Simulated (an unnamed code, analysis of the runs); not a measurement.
# Scatterers in a linear B chain, part 3 of 5

Wanted: T(E), conductance and thermopower of the chain with each of a few defects.

unnamed code; DFT LDA, plane waves, PAW; relaxation of a chain's period (the session's first sound run).

So far, transmission at the energy nearest the Fermi level, one spin: step 5 (transmission, defect one B replaced by C) 1.63. Also channels at the energy nearest the Fermi level, one spin: step 3 (the wire at its relaxed period) 2.

**6. Landauer integrals**

This step: Landauer integrals over the computed T(E), interpolated linearly between its energies (analysis of the runs above).

Conductance and thermopower are moments of T(E) over the thermal window; sliding the window along E stands for a gate that leaves T(E) rigid.

This step gave:

```yaml
conductance_at_300_k_interpolated_from_t_e: 1.624 G₀
thermopower_at_300_k: 1.352 μV/K
lorenz_number_over_l0: 0.9948
```

T(E) held rigid; rough near sharp steps of T(E). The conductance at 300 K by shift of the leads' level:

| shift of the leads' level (eV) | conductance at 300 K (G₀) |
| --- | --- |
| -1.00 | 0.0194 |
| -0.90 | 0.245 |
| -0.80 | 0.462 |
| -0.75 | 0.551 |
| -0.65 | 0.766 |
| -0.55 | 1.03 |
| -0.45 | 1.28 |
| -0.35 | 1.48 |
| -0.25 | 1.59 |
| -0.20 | 1.62 |
| -0.10 | 1.64 |
| 0.00 | 1.62 |
| 0.10 | 1.59 |
| 0.20 | 1.54 |
| 0.30 | 1.49 |
| 0.35 | 1.47 |
| 0.45 | 1.44 |
| 0.55 | 1.42 |
| 0.65 | 1.42 |
| 0.75 | 1.42 |
| 0.85 | 1.43 |
| 0.90 | 1.44 |
| 1.00 | 1.46 |
| 1.10 | 1.49 |
| 1.20 | 1.51 |
| 1.30 | 1.54 |
| 1.40 | 1.57 |
| 1.45 | 1.58 |
| 1.55 | 1.61 |
| 1.65 | 1.63 |

T(E) held rigid; rough near sharp steps of T(E). Table of thermopower at 300 K by shift of the leads' level:

| shift of the leads' level (eV) | thermopower at 300 K (μV/K) |
| --- | --- |
| -1.00 | -320 |
| -0.95 | -178 |
| -0.85 | -41.9 |
| -0.80 | -28.4 |
| -0.70 | -24.3 |
| -0.65 | -23.2 |
| -0.55 | -19.0 |
| -0.50 | -16.1 |
| -0.45 | -13.1 |
| -0.35 | -7.64 |
| -0.30 | -5.41 |
| -0.20 | -2.07 |
| -0.15 | -0.877 |
| -0.05 | 0.793 |
| 0.00 | 1.35 |
| 0.05 | 1.76 |
| 0.15 | 2.18 |
| 0.20 | 2.21 |
| 0.30 | 2.02 |
| 0.35 | 1.82 |
| 0.45 | 1.29 |
| 0.50 | 0.993 |
| 0.60 | 0.392 |
| 0.65 | 0.107 |
| 0.70 | -0.158 |
| 0.80 | -0.613 |
| 0.85 | -0.798 |
| 0.95 | -1.08 |
| 1.00 | -1.18 |
| 1.10 | -1.30 |
| 1.15 | -1.33 |
| 1.20 | -1.34 |
| 1.30 | -1.31 |
| 1.35 | -1.27 |
| 1.45 | -1.18 |
| 1.50 | -1.13 |
| 1.60 | -1.01 |
| 1.65 | -0.946 |

The two levels move by half the bias each and T(E) is held rigid. The current from the zero-bias T(E) by bias:

| bias (V) | current from the zero-bias T(E) (μA) |
| --- | --- |
| 0.000 | 0 |
| 0.100 | 12.6 |
| 0.200 | 25.1 |
| 0.300 | 37.6 |
| 0.400 | 49.9 |
| 0.500 | 62.0 |
| 0.600 | 73.9 |
| 0.700 | 85.6 |
| 0.800 | 96.8 |
| 0.900 | 108 |
| 1.000 | 118 |
| 1.100 | 128 |
| 1.200 | 137 |
| 1.300 | 146 |
| 1.400 | 154 |
| 1.500 | 162 |
| 1.600 | 169 |
| 1.700 | 176 |
| 1.800 | 183 |
| 1.900 | 189 |
| 2.000 | 195 |

By hand, Mott's formula: S = −(π²k²T/3e) d ln T/dE, and π²k²T/3e = 7.33 μV/K × eV at 300 K. The computed T is 1.64 at -0.075 eV and 1.60 at +0.065 eV, so d ln T/dE ≈ -0.186 per eV and S ≈ 1.36 μV/K, against 1.35 from the integrals.

The thermopower is 1.35 μV/K. The Lorenz ratio is 0.99, where the Wiedemann-Franz law gives 1. Moving the level by up to 0.1 eV either way gives 0.061 to 2.0 μV/K.

**7. Relaxation of the scattering region, defect two B replaced by Na, 2 periods apart**

This step: DFT LDA, plane waves, PAW; relaxation of a junction in a chain, ends held (unnamed code).

System of this step: linear B chain, two B replaced by Na, 2 periods apart. The cell holds 16 atoms: 14 B and 2 Na. Its edges and angles: a = 7.500 Å, b = 7.500 Å, c = 27.572 Å, α = 90.0°, β = 90.0°, γ = 90.0°. Regions: held atoms, 8 atoms (8 B); free atoms, 8 atoms (6 B and 2 Na). Vacuum lies along a and b. The structure's axis is c.

8 atoms at the defect are free to relax, while 8 stay where the perfect chain has them, so that the ends still repeat as a lead.

File input.yaml:

```yaml
crystal:
  lattice:
    - [7.5, 0.0, 0.0]
    - [0.0, 7.5, 0.0]
    - [0.0, 0.0, 27.5723021961]
  atoms:
    - { symbol: B, position: [0.5, 0.5, 0.0] }
    - { symbol: B, position: [0.5, 0.5, 0.055808502] }
    - { symbol: B, position: [0.5, 0.5, 0.111617004] }
    - { symbol: B, position: [0.5, 0.5, 0.167425507] }
    - { symbol: B, position: [0.5, 0.5, 0.223234009] }
    - { symbol: B, position: [0.5, 0.5, 0.279042511] }
    - { symbol: B, position: [0.5, 0.5, 0.334851013] }
    - { symbol: Na, position: [0.5, 0.5, 0.417425507] }
    - { symbol: B, position: [0.5, 0.5, 0.5] }
    - { symbol: Na, position: [0.5, 0.5, 0.582574493] }
    - { symbol: B, position: [0.5, 0.5, 0.665148987] }
    - { symbol: B, position: [0.5, 0.5, 0.720957489] }
    - { symbol: B, position: [0.5, 0.5, 0.776765991] }
    - { symbol: B, position: [0.5, 0.5, 0.832574493] }
    - { symbol: B, position: [0.5, 0.5, 0.888382996] }
    - { symbol: B, position: [0.5, 0.5, 0.944191498] }
kpoints:
  mp_grid: { grid: [1, 1, 3] }
scf:
  occupations: { method: fermi_dirac, width: 0.05 }
hamiltonian:
  xc: lda
relax:
  constraints: [{ sites: [0, 1, 2, 3, 12, 13, 14, 15] }]
  f_tol: 0.03
  max_steps: 40
```

On the command line:

```
> dft run input.yaml --threads 4 --pin off --max-ram 8192MiB --backend cpu --events-out ev --progress --plain --runs-dir out
```

Numbers of over 12 decimals in the logs are rounded to 6 here.

Log:

```text
Warning: crystal.symmetry: narrowed to the stabiliser of the relax constraints — unitary ops 16 → 8; lowered at sites 4, 12 (the operations that carried what is held of a site onto what its image site leaves free; the constrained walk keeps no symmetry that its constraints do not admit)
[...]
Crystal: 16 atoms, lattice volume = 1550.942 Å³
Basis set: ecut = 420 eV, 30373 PW (Γ)
Bands: 46, of which v1, the nominal top of the filled ones, is band 30 counted from 1 (29 counted from 0)
Symmetry: 8 space group operations
k-points: 2 of 3 (time reversal used)
[...]
SCF iter   1: F=—  HF=-4995.399920 eV  |F-HF|=—  |Δ(HF+E_count)|=         —  Δρ=1.23e-2  dr2=3.05e1  ethr=1.77e-3  ⟨swp⟩=14.0  Hψ=572  notcnv=0  defer=5
[...]
SCF iter  19: F=-4992.360234 eV  HF=-4992.360243 eV  |F-HF|=9.27e-6  |Δ(HF+E_count)|=   3.76e-6  Δρ=1.63e-5  dr2=1.17e-5  ethr=3.75e-8  ⟨swp⟩=4.0  Hψ=311  notcnv=0
SCF 1 converged in 19 iterations: F = -4992.360234 eV  dr2 = 1.17e-5
[...]
relax step   1: F+E_penalty+E_count = -4992.36023396 eV  Δ(F+E_penalty+E_count) = +0.000e0 eV  max|allowed force component| = 1.401e0 eV/Å  Δτ_max = 0.0000 Å  (19 SCF iters, dr2 threshold 2.25e-5 eV, accepted)
[...]
SCF iter   1: F=—  HF=-4992.550718 eV  |F-HF|=—  |Δ(HF+E_count)|=         —  Δρ=4.93e-3  dr2=2.56e0  ethr=3.10e-3  ⟨swp⟩=5.5  Hψ=242  notcnv=0  defer=8
[...]
SCF iter  10: F=-4992.467328 eV  HF=-4992.467354 eV  |F-HF|=2.66e-5  |Δ(HF+E_count)|=   6.80e-6  Δρ=2.80e-5  dr2=3.76e-5  ethr=1.67e-7  ⟨swp⟩=3.0  Hψ=283  notcnv=0
SCF 2 converged in 10 iterations: F = -4992.467328 eV  dr2 = 3.76e-5
relax step   2: F+E_penalty+E_count = -4992.46732773 eV  Δ(F+E_penalty+E_count) = -1.071e-1 eV  max|allowed force component| = 3.965e-1 eV/Å  Δτ_max = 0.0638 Å  (10 SCF iters, dr2 threshold 1.00e-4 eV, accepted)
[...]
SCF iter  10: F=-4992.475345 eV  HF=-4992.475349 eV  |F-HF|=4.15e-6  |Δ(HF+E_count)|=   6.04e-7  Δρ=1.69e-5  dr2=8.77e-6  ethr=1.64e-8  ⟨swp⟩=3.0  Hψ=331  notcnv=0
SCF 3 converged in 10 iterations: F = -4992.475345 eV  dr2 = 8.77e-6
relax step   3: F+E_penalty+E_count = -4992.47534489 eV  Δ(F+E_penalty+E_count) = -8.017e-3 eV  max|allowed force component| = 3.704e-2 eV/Å  Δτ_max = 0.0235 Å  (10 SCF iters, dr2 threshold 9.82e-6 eV, accepted)
SCF iter   1: F=—  HF=-4992.475556 eV  |F-HF|=—  |Δ(HF+E_count)|=         —  Δρ=9.21e-5  dr2=5.83e-4  ethr=1.71e-5  ⟨swp⟩=2.0  Hψ=126  notcnv=0  defer=4
[...]
SCF iter  10: F=-4992.475382 eV  HF=-4992.475382 eV  |F-HF|=4.37e-8  |Δ(HF+E_count)|=   3.53e-9  Δρ=1.43e-6  dr2=7.91e-8  ethr=1.67e-10  ⟨swp⟩=5.0  Hψ=266  notcnv=0
SCF 4 converged in 10 iterations: F = -4992.475382 eV  dr2 = 7.91e-8
relax step   4: F+E_penalty+E_count = -4992.47538170 eV  Δ(F+E_penalty+E_count) = -3.680e-5 eV  max|allowed force component| = 3.357e-3 eV/Å  Δτ_max = 0.0013 Å  (10 SCF iters, accepted)
SCF converged after 10 iterations
Free energy (F): -4992.475382 eV
[...]
Internal energy: -4992.239205 eV  (E = F + TS)
E sigma→0 (E₀):  -4992.357293 eV
Entropy (-TS):   -0.236177 eV (-14.761 meV/atom)
Fermi energy:    -4.055943 eV
[...]
--- Forces (eV/Å), atoms counted from 1 ---
  atom   1  B     -0.00000000     0.00000000     0.00294227
  atom   2  B      0.00000000     0.00000000    -0.19584104
  atom   3  B      0.00000000     0.00000000    -0.23565964
  atom   4  B      0.00000000     0.00000000    -0.63311605
  atom   5  B     -0.00000000     0.00000000     0.00311049
  atom   6  B      0.00000000     0.00000000    -0.00032998
  atom   7  B     -0.00000000     0.00000000    -0.00326349
  atom   8  Na    -0.00000000     0.00000000     0.00163012
  atom   9  B      0.00000000     0.00000000     0.00022869
  atom  10  Na    -0.00000000     0.00000000    -0.00195552
  atom  11  B      0.00000000     0.00000000     0.00335714
  atom  12  B     -0.00000000     0.00000000    -0.00019744
  atom  13  B      0.00000000     0.00000000     0.94692355
  atom  14  B     -0.00000000     0.00000000    -0.30695041
  atom  15  B     -0.00000000     0.00000000     0.25465691
  atom  16  B      0.00000000     0.00000000     0.16443724
  max |Σ_I F_I| component: 2.72e-5 eV/Å
--- Relaxed structure (4 steps of the walk, 4 accepted, 0 SCFs on fresh bases) ---
  F+E_penalty+E_count = -4992.47538170 eV   max|allowed force component| = 3.357e-3 eV/Å
  atoms:
    - { symbol: B, position: [0.5, 0.5, 0.0] }
    - { symbol: B, position: [0.5, 0.5, 0.055808502] }
    - { symbol: B, position: [0.5, 0.5, 0.111617004] }
    - { symbol: B, position: [0.5, 0.5, 0.167425507] }
    - { symbol: B, position: [0.5, 0.5, 0.222119] }
    - { symbol: B, position: [0.5, 0.5, 0.276163] }
    - { symbol: B, position: [0.5, 0.5, 0.331863] }
    - { symbol: Na, position: [0.5, 0.5, 0.414294] }
    - { symbol: B, position: [0.5, 0.5, 0.499486] }
    - { symbol: Na, position: [0.5, 0.5, 0.584668] }
    - { symbol: B, position: [0.5, 0.5, 0.667076] }
    - { symbol: B, position: [0.5, 0.5, 0.722724] }
    - { symbol: B, position: [0.5, 0.5, 0.776765991] }
    - { symbol: B, position: [0.5, 0.5, 0.832574493] }
    - { symbol: B, position: [0.5, 0.5, 0.888382996] }
    - { symbol: B, position: [0.5, 0.5, 0.944191] }
```

Run time: 17 s. Hardware: 4 threads of Arm Neoverse V1, shared host; peak memory 1.1 GiB.

Step by step:

| step | energy less that of the first step (eV) | largest force component (eV/Å) |
| --- | --- | --- |
| 1 | 0.0000 | 1.4010 |
| 2 | -0.1071 | 0.3965 |
| 3 | -0.1151 | 0.0370 |
| 4 | -0.1151 | 0.0034 |

The atoms that moved most (Å):

| atom | dx | dy | dz | length |
| --- | --- | --- | --- | --- |
| Na8 | 0.000 | 0.000 | -0.086 | 0.086 |
| B7 | 0.000 | 0.000 | -0.082 | 0.082 |
| B6 | 0.000 | 0.000 | -0.079 | 0.079 |
| Na10 | 0.000 | 0.000 | 0.058 | 0.058 |
| B11 | 0.000 | 0.000 | 0.053 | 0.053 |
| B12 | 0.000 | 0.000 | 0.049 | 0.049 |
| B5 | 0.000 | 0.000 | -0.031 | 0.031 |
| B9 | 0.000 | 0.000 | -0.014 | 0.014 |

This step gave:

```yaml
energy_at_zero_smearing: -4992.3573 eV
```

The largest force component on a free atom ends at 0.003 eV/Å, under the limit of 0.03. The first Na ends nearest to B at 2.27 Å and B at 2.35 Å.

**8. Transmission, defect two B replaced by Na, 2 periods apart**

This step: DFT LDA, plane waves, PAW; transmission of a junction in a chain (unnamed code).

The transmission is computed for this geometry in the same way.

File input.yaml:

```yaml
crystal:
  lattice:
    - [7.5, 0.0, 0.0]
    - [0.0, 7.5, 0.0]
    - [0.0, 0.0, 27.5723021961]
  atoms:
    - { symbol: B, position: [0.5, 0.5, 0.0] }
    - { symbol: B, position: [0.5, 0.5, 0.055808502] }
    - { symbol: B, position: [0.5, 0.5, 0.111617004] }
    - { symbol: B, position: [0.5, 0.5, 0.167425507] }
    - { symbol: B, position: [0.5, 0.5, 0.2221191377] }
    - { symbol: B, position: [0.5, 0.5, 0.2761628158] }
    - { symbol: B, position: [0.5, 0.5, 0.3318626341] }
    - { symbol: Na, position: [0.5, 0.5, 0.4142935881] }
    - { symbol: B, position: [0.5, 0.5, 0.499486233] }
    - { symbol: Na, position: [0.5, 0.5, 0.5846683755] }
    - { symbol: B, position: [0.5, 0.5, 0.6670757354] }
    - { symbol: B, position: [0.5, 0.5, 0.7227244141] }
    - { symbol: B, position: [0.5, 0.5, 0.776765991] }
    - { symbol: B, position: [0.5, 0.5, 0.832574493] }
    - { symbol: B, position: [0.5, 0.5, 0.888382996] }
    - { symbol: B, position: [0.5, 0.5, 0.944191498] }
kpoints:
  mp_grid: { grid: [1, 1, 5] }
scf:
  occupations: { method: fermi_dirac, width: 0.05 }
hamiltonian:
  xc: lda
output:
  transmission:
    e_range: [-2, 2]
    de: 0.035
    kmesh: [1, 1]
    reduced_basis: true
    leads: [[15, 0]]
  dos: { projected: true, e_range: [-4, 3] }
  write_potential: true
  write_density: true
  volumetric_format: npy
```

Log:

```text
[...]
Crystal: 16 atoms, lattice volume = 1550.942 Å³
Basis set: ecut = 420 eV, 30373 PW (Γ)
Bands: 46, of which v1, the nominal top of the filled ones, is band 30 counted from 1 (29 counted from 0)
Symmetry: 8 space group operations
[...]
k-points: 3 of 5 (time reversal used)
[...]
SCF iter   1: F=—  HF=-4995.074491 eV  |F-HF|=—  |Δ(HF+E_count)|=         —  Δρ=1.20e-2  dr2=2.87e1  ethr=1.77e-3  ⟨swp⟩=15.7  Hψ=901  notcnv=0  defer=7
[...]
SCF iter  24: F=-4992.475362 eV  HF=-4992.475362 eV  |F-HF|=5.45e-8  |Δ(HF+E_count)|=   2.28e-8  Δρ=1.25e-6  dr2=9.22e-8  ethr=1.67e-10  ⟨swp⟩=20.7  Hψ=799  notcnv=0
SCF 1 converged in 24 iterations: F = -4992.475362 eV  dr2 = 9.22e-8
[...]
transmission: 35 of 210 steps passed
transmission: 70 of 210 steps passed
[...]
transmission: 210 of 210 steps passed
[...]
SCF converged after 24 iterations
Free energy (F): -4992.475362 eV
[...]
Internal energy: -4992.239182 eV  (E = F + TS)
E sigma→0 (E₀):  -4992.357272 eV
Entropy (-TS):   -0.236180 eV (-14.761 meV/atom)
Fermi energy:    -4.055929 eV
[...]
--- Band table (eV) ---
  k-point 0: bands = [... 26 lower, -4.7101, -4.4205, -4.4205, -4.0273, -3.9783, -3.9783, -3.9598, -3.9598, ... 12 higher]
  k-point 1: bands = [... 26 lower, -4.7100, -4.4202, -4.4202, -4.0273, -3.9904, -3.9904, -3.9474, -3.9474, ... 12 higher]
  k-point 2: bands = [... 26 lower, -4.7099, -4.4195, -4.4195, -4.0273, -4.0014, -4.0014, -3.9359, -3.9359, ... 12 higher]
--- Transmission ---
  basis      : 497 plane waves across, 35 finite elements along
  points     : 1, standing for a mesh of 1 x 1
[...]
filled         : 20.4 meV over the level at which it is neutral
    channels       : 2.000000e0 a spin
[...]
junction   : crystal 0 to crystal 0, -0.19 to 25.84 Å
    transmission   : 1.855476e-3 a spin
[...]
conductance    : 2.7798e12 S/m² at 300 K (2.7774e12 on every other energy)
[...]
resistance     : 3.5611e-1 Ω µm² beyond half of each lead's own
```

Run time: 40 s. Hardware: 4 threads; peak memory 1.4 GiB; 2.5 min of CPU time.

This step gave:

* transmission at the energy nearest the Fermi level, one spin: 0.001855
* step of the lead's Hamiltonian: 111.6 meV
* conductance of the junction: 0.02018 G₀

Table of transmission, one spin by energy, zero at the Fermi level:

| energy (eV) | transmission, one spin |
| --- | --- |
| -2.000 | 0 |
| -1.895 | 0 |
| -1.790 | 0 |
| -1.685 | 0 |
| -1.615 | 0 |
| -1.510 | 0 |
| -1.405 | 0 |
| -1.300 | 0 |
| -1.195 | 0 |
| -1.090 | 0 |
| -0.985 | 0 |
| -0.915 | 8.8e-7 |
| -0.810 | 9.8e-7 |
| -0.705 | 2.0e-6 |
| -0.600 | 4.8e-6 |
| -0.495 | 1.2e-5 |
| -0.390 | 3.2e-5 |
| -0.285 | 8.1e-5 |
| -0.215 | 1.5e-4 |
| -0.110 | 4.1e-4 |
| -0.005 | 0.00186 |
| 0.100 | 0.769 |
| 0.205 | 0.00180 |
| 0.310 | 5.0e-4 |
| 0.415 | 2.5e-4 |
| 0.485 | 1.9e-4 |
| 0.590 | 1.3e-4 |
| 0.695 | 1.1e-4 |
| 0.800 | 9.4e-5 |
| 0.905 | 8.7e-5 |
| 1.010 | 8.4e-5 |
| 1.115 | 8.4e-5 |
| 1.185 | 8.5e-5 |
| 1.290 | 8.8e-5 |
| 1.395 | 9.3e-5 |
| 1.500 | 9.9e-5 |
| 1.605 | 1.1e-4 |
| 1.710 | 1.2e-4 |
| 1.815 | 1.3e-4 |
| 1.885 | 1.4e-4 |

Table of open channels of the lead, one spin by energy, zero at the Fermi level:

| energy (eV) | open channels of the lead, one spin |
| --- | --- |
| -2.00 | 0 |
| -1.90 | 0 |
| -1.79 | 0 |
| -1.69 | 0 |
| -1.58 | 0 |
| -1.48 | 0 |
| -1.37 | 0 |
| -1.23 | 0 |
| -1.12 | 0 |
| -1.02 | 0 |
| -0.92 | 2 |
| -0.81 | 2 |
| -0.70 | 2 |
| -0.60 | 2 |
| -0.49 | 2 |
| -0.39 | 2 |
| -0.28 | 2 |
| -0.18 | 2 |
| -0.07 | 2 |
| -0.01 | 2 |
| 0.07 | 2 |
| 0.17 | 2 |
| 0.28 | 2 |
| 0.38 | 2 |
| 0.48 | 2 |
| 0.59 | 2 |
| 0.69 | 2 |
| 0.80 | 2 |
| 0.91 | 2 |
| 1.01 | 2 |
| 1.11 | 2 |
| 1.22 | 2 |
| 1.36 | 2 |
| 1.47 | 2 |
| 1.57 | 2 |
| 1.68 | 2 |
| 1.78 | 2 |
| 1.89 | 2 |
| 1.99 | 2 |

Projected DOS an atom over height of the atomic layer and energy from the Fermi level. Layers: B B B B B B B Na B Na B B B B B B (hydrogen named only where alone); broadened by a Gaussian of 0.15 eV, since few k-points sample the long cell.

Ten even steps from '_' (0.0 states/eV) to '@' (11.9 states/eV), each cell a mean:
```
________________________________
________________________________
..______________________________
________________________________
________________::______________
____________..__@@__..______..__
____________..__==__..__________
..________....______....________
________....::______::......____
____......__..______..__......__
________________________________
________________________________
________________________________
________________________________
________________________________
________________________________
________________________________
________________________________
________________________________
________________________________
________________________________
________________________________
```
Columns: height of the atomic layer (Å) from 0 to 26.0 (not evenly spaced); rows upwards: energy from the Fermi level (eV) from -3.98 to 1.47.

The conductance is 0.0202 G₀, with 2 channels a spin open in the lead; the transmission at the nearest energy alone would give 0.00186 G₀, so T(E) varies within the thermal window. The lead's Hamiltonian steps by 111.6 meV, which the program calls too much for a lead. The largest term of the program's error estimate is 795 %.

[end of part 3 of 5]

[Logs are printed without paths, hosts, clocks, repeated set-up lines and the standing remarks that a program may print on its own settings, such as how far it seeks lower states.]

[Hosts, paths, dates, database ids (printed as entryN), source tags and the programs' standing remarks are cut or masked in the printed files.]
